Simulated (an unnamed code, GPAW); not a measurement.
# Cutoff, mesh and smearing for a 6-layer slab of Ir(100), part 2 of 3

Aim: the settings at which the work function of a 6-layer slab of Ir(100) stops moving.

GPAW 26.7.0 and the unnamed code; unnamed-code plane waves; slab in vacuum with a dipole correction, relaxation; PAW set soft_1 (the session's first sound run).

So far, upper work function (eV): step 2 (relaxing the atoms) 5.56.

## 3. The slab's potential

The work function is the vacuum plateau of the electrostatic potential less the Fermi level; a dipole layer lets the two faces have plateaus of their own.

This step: GPAW, PAW setups; slab in vacuum (GPAW 26.7.0).

run.py reads:

```python
import json
import numpy as np
from ase import Atoms
from gpaw import GPAW, PW

slab = Atoms(
    ['Ir', 'Ir', 'Ir', 'Ir', 'Ir', 'Ir'],
    positions=[
        [1.35765, 1.35765, 7.00000],
        [0.00000, 0.00000, 8.92000],
        [1.35765, 1.35765, 10.84000],
        [-0.00000, 0.00000, 12.80161],
        [1.35765, 1.35765, 14.76166],
        [-0.00000, 0.00000, 16.60833]],
    cell=[[2.71529, 0.0, 0.0], [0.0, 2.71529, 0.0], [0.0, 0.0, 23.6]],
    pbc=[True, True, False])

slab.calc = GPAW(mode=PW(400), xc='PBE', kpts={'size': (12, 12, 1), 'gamma': True},
                 occupations={'name': 'fermi-dirac', 'width': 0.1}, nbands='160%',
                 convergence={'density': 1e-05}, maxiter=200,
                 poissonsolver={'dipolelayer': 'xy'},
                 symmetry={'tolerance': 1e-3}, txt='slab.txt')
result = {}
energy = slab.get_potential_energy()
fermi = slab.calc.get_fermi_level()
v = slab.calc.get_electrostatic_potential().mean((0, 1)) - fermi
n = slab.calc.get_pseudo_density().mean((0, 1))
L = slab.cell[2, 2]
z = np.arange(len(v)) * L / len(v)
low, high = slab.positions[:, 2].min(), slab.positions[:, 2].max()
below, above = np.interp([low - 4.8, high + 4.8], z, v)
slopes = [np.interp(x, z, np.gradient(v, z)) for x in (low - 4.8, high + 4.8)]
eps = np.array([[slab.calc.get_eigenvalues(k, s) for k in range(len(slab.calc.get_ibz_k_points()))]
                for s in range(slab.calc.get_number_of_spins())]) - fermi
top, bottom = eps[eps < 0].max(), eps[eps > 0].min()
dipole = slab.get_dipole_moment()[2]
print(f'energy {energy:.4f} eV, Fermi level {fermi:.4f} eV, dipole {dipole:.5f} e A')
print(f'potential 4.8 A off the faces, from the Fermi level: lower {below:.4f} eV, upper {above:.4f} eV')
print(f'slope of the potential there: lower {slopes[0]:.5f}, upper {slopes[1]:.5f} eV/A')
print(f'nearest levels on the mesh: {top:.4f} and {bottom:.4f} eV')
print('magnetic moment', round(slab.get_magnetic_moment(), 3))
result.update(energy=energy, fermi=fermi, dipole=dipole, below=below, above=above, slopes=slopes, edges=[top, bottom],
              z=z.tolist(), v=v.tolist(), n=n.tolist(), positions=slab.positions.tolist(),
              forces=slab.get_forces(apply_constraint=False).tolist(), moments=slab.get_magnetic_moments().tolist())
json.dump(result, open('result.json', 'w'))
```

Run with:

```
$ OMP_NUM_THREADS=1 OPENBLAS_NUM_THREADS=1 python run.py
```

What it wrote:

```text
energy -53.4486 eV, Fermi level 4.3867 eV, dipole -0.00038 e A
potential 4.8 A off the faces, from the Fermi level: lower 5.5355 eV, upper 5.5457 eV
slope of the potential there: lower -0.00050, upper 0.00051 eV/A
nearest levels on the mesh: -0.0038 and 0.0136 eV
magnetic moment 0.0
```

This step gave:

```
dipole along the normal                    : -3.77e-4 e·Å
levels nearest the Fermi level on the mesh : -0.003833, 0.01357 eV from the Fermi level
upper work function                        : 5.546 eV
lower work function                        : 5.535 eV
```

Electrostatic potential energy of an electron (without an applied field's), less the Fermi level, planar mean against z:

| z (Å) | electrostatic potential energy of an electron (without an applied field's), less the Fermi level, planar mean (eV) |
| --- | --- |
| 0.0 | 5.54 |
| 0.5 | 5.54 |
| 1.0 | 5.54 |
| 1.5 | 5.54 |
| 2.0 | 5.54 |
| 2.5 | 5.54 |
| 3.0 | 5.53 |
| 3.5 | 5.53 |
| 4.0 | 5.51 |
| 4.5 | 5.45 |
| 5.0 | 5.22 |
| 5.5 | 4.31 |
| 6.0 | 0.745 |
| 6.5 | -11.9 |
| 7.0 | -25.8 |
| 7.5 | -12.8 |
| 8.0 | -4.43 |
| 8.5 | -16.2 |
| 9.0 | -26.0 |
| 9.5 | -10.8 |
| 10.0 | -5.33 |
| 10.5 | -19.1 |
| 11.0 | -24.6 |
| 11.5 | -8.33 |
| 12.0 | -5.43 |
| 12.5 | -20.4 |
| 13.0 | -23.6 |
| 13.5 | -7.36 |
| 14.0 | -6.16 |
| 14.5 | -21.9 |
| 15.0 | -22.7 |
| 15.5 | -7.20 |
| 16.0 | -9.80 |
| 16.5 | -25.1 |
| 17.0 | -16.1 |
| 17.5 | -0.972 |
| 18.0 | 3.88 |
| 18.5 | 5.12 |
| 19.0 | 5.44 |
| 19.5 | 5.52 |
| 20.0 | 5.54 |
| 20.5 | 5.54 |
| 21.0 | 5.55 |
| 21.5 | 5.55 |
| 22.0 | 5.55 |
| 22.5 | 5.55 |
| 23.0 | 5.55 |

The pseudo valence density, planar mean oscillates, so the rows of the table below give means over windows of 1.9 Å about each position, cut where the curve ends. Its maxima inside the range that stand out by 2 % of the span (Å: e/Å³): 7.0: 1.97, 8.8: 1.96, 10.7: 1.92, 12.9: 1.98, 14.8: 2.00, 16.6: 1.98. Its minima: 8.0: 0.492, 9.9: 0.490, 11.8: 0.462, 13.7: 0.473, 15.6: 0.547.

Pseudo valence density, planar mean against z; means over each step:

| z (Å) | pseudo valence density, planar mean (e/Å³) |
| --- | --- |
| 2.85 | 9.7e-5 |
| 4.75 | 0.0173 |
| 6.65 | 0.948 |
| 8.55 | 1.06 |
| 10.45 | 1.06 |
| 12.35 | 1.04 |
| 14.25 | 1.04 |
| 16.15 | 1.09 |
| 18.05 | 0.161 |
| 19.95 | 9.0e-4 |
| 21.85 | 5.3e-6 |

Force by atom:

| atom | x (eV/Å) | y (eV/Å) | z (eV/Å) | size |
| --- | --- | --- | --- | --- |
| Ir1 | 0.000 | 0.000 | 0.704 | 0.704 |
| Ir2 | 0.000 | 0.000 | -0.906 | 0.906 |
| Ir3 | 0.000 | 0.000 | 0.240 | 0.240 |
| Ir4 | 0.000 | 0.000 | 0.019 | 0.019 |
| Ir5 | 0.000 | 0.000 | -0.022 | 0.022 |
| Ir6 | 0.000 | 0.000 | -0.033 | 0.033 |

The potential is flat to 5.1e-4 eV/Å where it is read, so the vacuum is wide enough. The geometry is the other program's minimum; here the largest force on a free atom is 0.033 eV/Å.

## 4. Cutoff 200

The cutoff limits how sharply the smooth valence waves can vary, which tells mostly near the atoms.

run.py, as its differences from that of step 3:

```diff
@@ -17,3 +17,3 @@
 
-slab.calc = GPAW(mode=PW(400), xc='PBE', kpts={'size': (12, 12, 1), 'gamma': True},
+slab.calc = GPAW(mode=PW(200), xc='PBE', kpts={'size': (12, 12, 1), 'gamma': True},
                  occupations={'name': 'fermi-dirac', 'width': 0.1}, nbands='160%',
```

What it wrote:

```text
energy -49.7469 eV, Fermi level 4.4363 eV, dipole -0.00018 e A
potential 4.8 A off the faces, from the Fermi level: lower 5.5642 eV, upper 5.5750 eV
slope of the potential there: lower -0.00090, upper 0.00169 eV/A
nearest levels on the mesh: -0.0198 and 0.0023 eV
magnetic moment 0.0
```

The run finished. A setting was moved off its sound value on purpose, so it serves as a test and not as the result.

The fault put into the input: a cutoff under that of the base run: the energy of the cell lies 3.7 eV from the base value (ecut = 200).

Side by side:

| quantity | this run | sound run | difference |
| --- | --- | --- | --- |
| upper work function (eV) | 5.5750 | 5.5457 | 0.0293 |
| lower work function (eV) | 5.5642 | 5.5355 | 0.0287 |

## 5. Cutoff 300

The cutoff limits how sharply the smooth valence waves can vary, which tells mostly near the atoms.

run.py, as its differences from that of step 4:

```diff
@@ -17,3 +17,3 @@
 
-slab.calc = GPAW(mode=PW(200), xc='PBE', kpts={'size': (12, 12, 1), 'gamma': True},
+slab.calc = GPAW(mode=PW(300), xc='PBE', kpts={'size': (12, 12, 1), 'gamma': True},
                  occupations={'name': 'fermi-dirac', 'width': 0.1}, nbands='160%',
```

What it wrote:

```text
energy -52.4079 eV, Fermi level 4.3949 eV, dipole -0.00035 e A
potential 4.8 A off the faces, from the Fermi level: lower 5.5434 eV, upper 5.5536 eV
slope of the potential there: lower -0.00099, upper 0.00111 eV/A
nearest levels on the mesh: -0.0056 and 0.0124 eV
magnetic moment 0.0
```

The run finished. A setting was moved off its sound value on purpose, so it serves as a test and not as the result.

The fault put into the input: a cutoff under that of the base run: the energy of the cell lies 1.0 eV from the base value (ecut = 300).

The two runs compared:

| quantity | this run | sound run | difference |
| --- | --- | --- | --- |
| upper work function (eV) | 5.5536 | 5.5457 | 0.00793 |
| lower work function (eV) | 5.5434 | 5.5355 | 0.00795 |

## 6. Cutoff 700: ecut = 700

The cutoff limits how sharply the smooth valence waves can vary, which tells mostly near the atoms.

run.py, as its differences from that of step 5:

```diff
@@ -17,3 +17,3 @@
 
-slab.calc = GPAW(mode=PW(300), xc='PBE', kpts={'size': (12, 12, 1), 'gamma': True},
+slab.calc = GPAW(mode=PW(700), xc='PBE', kpts={'size': (12, 12, 1), 'gamma': True},
                  occupations={'name': 'fermi-dirac', 'width': 0.1}, nbands='160%',
```

What it wrote:

```text
energy -53.7136 eV, Fermi level 4.3858 eV, dipole -0.00037 e A
potential 4.8 A off the faces, from the Fermi level: lower 5.5364 eV, upper 5.5465 eV
slope of the potential there: lower -0.00046, upper 0.00047 eV/A
nearest levels on the mesh: -0.0036 and 0.0133 eV
magnetic moment 0.0
```

This step gave:

```yaml
dipole_along_the_normal: -3.74e-4 e·Å
levels_nearest_the_fermi_level_on_the_mesh: -0.003649, 0.01332 eV from the Fermi level
upper_work_function: 5.547 eV
lower_work_function: 5.536 eV
```

The electrostatic potential energy of an electron (without an applied field's), less the Fermi level, planar mean oscillates, so the rows of the table below give means over windows of 1.93 Å about each position, cut where the curve ends. Its maxima inside the range that stand out by 2 % of the span (Å: eV): 7.9: -4.30, 9.9: -4.69, 11.8: -4.12, 13.8: -4.16, 15.7: -5.52. Its minima: 7.0: -25.9, 8.9: -26.7, 10.8: -26.7, 12.8: -26.5, 14.8: -26.8, 16.6: -26.1.

Table of electrostatic potential energy of an electron (without an applied field's), less the Fermi level, planar mean by z; means over each step:

z (Å), electrostatic potential energy of an electron (without an applied field's), less the Fermi level, planar mean (eV) and a bar from the least value:
```
     0.96        5.5 ##############################
     2.90        5.5 ##############################
     4.83        5.0 #############################
     6.76      -12.7 ###
     8.69      -14.7 
    10.62      -14.8 
    12.55      -14.5 
    14.48      -14.7 
    16.41      -14.4 #
    18.34        3.8 ###########################
    20.27        5.5 ##############################
    22.20        5.5 ##############################
```

The pseudo valence density, planar mean oscillates, so the rows of the table below give means over windows of 1.93 Å about each position, cut where the curve ends. Its maxima inside the range that stand out by 2 % of the span (Å: e/Å³): 7.1: 1.95, 9.0: 1.96, 10.9: 1.95, 12.8: 1.99, 14.8: 2.00, 16.5: 1.95. Its minima: 8.0: 0.494, 10.0: 0.496, 11.9: 0.466, 13.8: 0.465, 15.7: 0.544.

The pseudo valence density, planar mean by z; means over each step:

| z (Å) | pseudo valence density, planar mean (e/Å³) |
| --- | --- |
| 2.90 | 1.1e-4 |
| 4.83 | 0.0215 |
| 6.76 | 0.969 |
| 8.69 | 1.06 |
| 10.62 | 1.05 |
| 12.55 | 1.05 |
| 14.48 | 1.05 |
| 16.41 | 1.05 |
| 18.34 | 0.0753 |
| 20.27 | 3.8e-4 |
| 22.20 | 2.0e-6 |

Force by atom:

| atom | x (eV/Å) | y (eV/Å) | z (eV/Å) | size |
| --- | --- | --- | --- | --- |
| Ir1 | 0.000 | 0.000 | 0.710 | 0.710 |
| Ir2 | 0.000 | 0.000 | -0.907 | 0.907 |
| Ir3 | 0.000 | 0.000 | 0.239 | 0.239 |
| Ir4 | 0.000 | 0.000 | 0.019 | 0.019 |
| Ir5 | 0.000 | 0.000 | -0.018 | 0.018 |
| Ir6 | 0.000 | 0.000 | -0.041 | 0.041 |

The upper face's work function is 5.547 eV, against 5.546 eV in the first plane-wave PBE run at this geometry.

## 7. K mesh 4×4

The mesh in the plane samples the bands: a metal's Fermi level needs it dense, and band edges must lie on it.

run.py, as its differences from that of step 6:

```diff
@@ -17,3 +17,3 @@
 
-slab.calc = GPAW(mode=PW(700), xc='PBE', kpts={'size': (12, 12, 1), 'gamma': True},
+slab.calc = GPAW(mode=PW(400), xc='PBE', kpts={'size': (4, 4, 1), 'gamma': True},
                  occupations={'name': 'fermi-dirac', 'width': 0.1}, nbands='160%',
```

What it wrote:

```text
energy -54.5398 eV, Fermi level 4.4935 eV, dipole -0.00042 e A
potential 4.8 A off the faces, from the Fermi level: lower 5.3093 eV, upper 5.3206 eV
slope of the potential there: lower -0.00040, upper 0.00044 eV/A
nearest levels on the mesh: -0.0092 and 0.2680 eV
magnetic moment 0.0
```

The run finished with changed settings (kpts = [4, 4]); it serves as a test.

Side by side:

| quantity | this run | sound run | difference |
| --- | --- | --- | --- |
| upper work function (eV) | 5.3206 | 5.5457 | -0.225 |
| lower work function (eV) | 5.3093 | 5.5355 | -0.226 |

One result that differs is the lower work function, 5.31 eV against 5.54 eV.

## 8. K mesh 7×7

The mesh in the plane samples the bands: a metal's Fermi level needs it dense, and band edges must lie on it.

run.py, as its differences from that of step 7:

```diff
@@ -17,3 +17,3 @@
 
-slab.calc = GPAW(mode=PW(400), xc='PBE', kpts={'size': (4, 4, 1), 'gamma': True},
+slab.calc = GPAW(mode=PW(400), xc='PBE', kpts={'size': (7, 7, 1), 'gamma': True},
                  occupations={'name': 'fermi-dirac', 'width': 0.1}, nbands='160%',
```

What it wrote:

```text
energy -53.6429 eV, Fermi level 4.3674 eV, dipole -0.00058 e A
potential 4.8 A off the faces, from the Fermi level: lower 5.5707 eV, upper 5.5859 eV
slope of the potential there: lower -0.00049, upper 0.00051 eV/A
nearest levels on the mesh: -0.0079 and 0.0539 eV
magnetic moment 0.0
```

The run finished with changed settings (kpts = [7, 7]); it serves as a test.

Side by side:

| quantity | this run | sound run | difference |
| --- | --- | --- | --- |
| upper work function (eV) | 5.5859 | 5.5457 | 0.0402 |
| lower work function (eV) | 5.5707 | 5.5355 | 0.0352 |

The two runs differ clearly in the upper work function: 5.59 eV against 5.55 eV.

## 9. K mesh 18×18: kpts = [18, 18]

The mesh in the plane samples the bands: a metal's Fermi level needs it dense, and band edges must lie on it.

run.py, as its differences from that of step 8:

```diff
@@ -17,3 +17,3 @@
 
-slab.calc = GPAW(mode=PW(400), xc='PBE', kpts={'size': (7, 7, 1), 'gamma': True},
+slab.calc = GPAW(mode=PW(400), xc='PBE', kpts={'size': (18, 18, 1), 'gamma': True},
                  occupations={'name': 'fermi-dirac', 'width': 0.1}, nbands='160%',
```

What it wrote:

```text
energy -53.4494 eV, Fermi level 4.3943 eV, dipole -0.00045 e A
potential 4.8 A off the faces, from the Fermi level: lower 5.5307 eV, upper 5.5427 eV
slope of the potential there: lower -0.00050, upper 0.00051 eV/A
nearest levels on the mesh: -0.0136 and 0.0063 eV
magnetic moment 0.0
```

Numbers from this step:

* dipole along the normal: -4.48e-4 e·Å
* levels nearest the Fermi level on the mesh: -0.01360, 0.006334 eV from the Fermi level
* upper work function: 5.543 eV
* lower work function: 5.531 eV

The electrostatic potential energy of an electron (without an applied field's), less the Fermi level, planar mean oscillates, so the rows of the table below give means over windows of 1.95 Å about each position, cut where the curve ends. Its maxima inside the range that stand out by 2 % of the span (Å: eV): 7.9: -4.42, 9.9: -4.72, 11.8: -4.13, 13.8: -4.16, 15.7: -5.46. Its minima: 7.0: -25.8, 9.0: -26.6, 10.9: -26.7, 12.9: -26.4, 14.8: -26.8, 16.6: -26.0.

Electrostatic potential energy of an electron (without an applied field's), less the Fermi level, planar mean against z; means over each step:

z (Å), electrostatic potential energy of an electron (without an applied field's), less the Fermi level, planar mean (eV) and a bar from the least value:
```
     0.97        5.5 ##############################
     2.92        5.5 ##############################
     4.87        4.9 #############################
     6.82      -12.9 ###
     8.77      -14.6 
    10.72      -14.7 
    12.67      -14.5 
    14.62      -14.7 
    16.57      -13.8 #
    18.52        4.5 ############################
    20.47        5.5 ##############################
    22.42        5.5 ##############################
```

The upper face's work function is 5.543 eV, against 5.546 eV in the first plane-wave PBE run at this geometry.

(Continued in part 3 of 3.)

[Logs are printed without paths, hosts, clocks, repeated set-up lines and the standing remarks that a program may print on its own settings, such as how far it seeks lower states.]

[Hosts, paths, dates, database ids (printed as entryN), source tags and the programs' standing remarks are cut or masked in the printed files.]
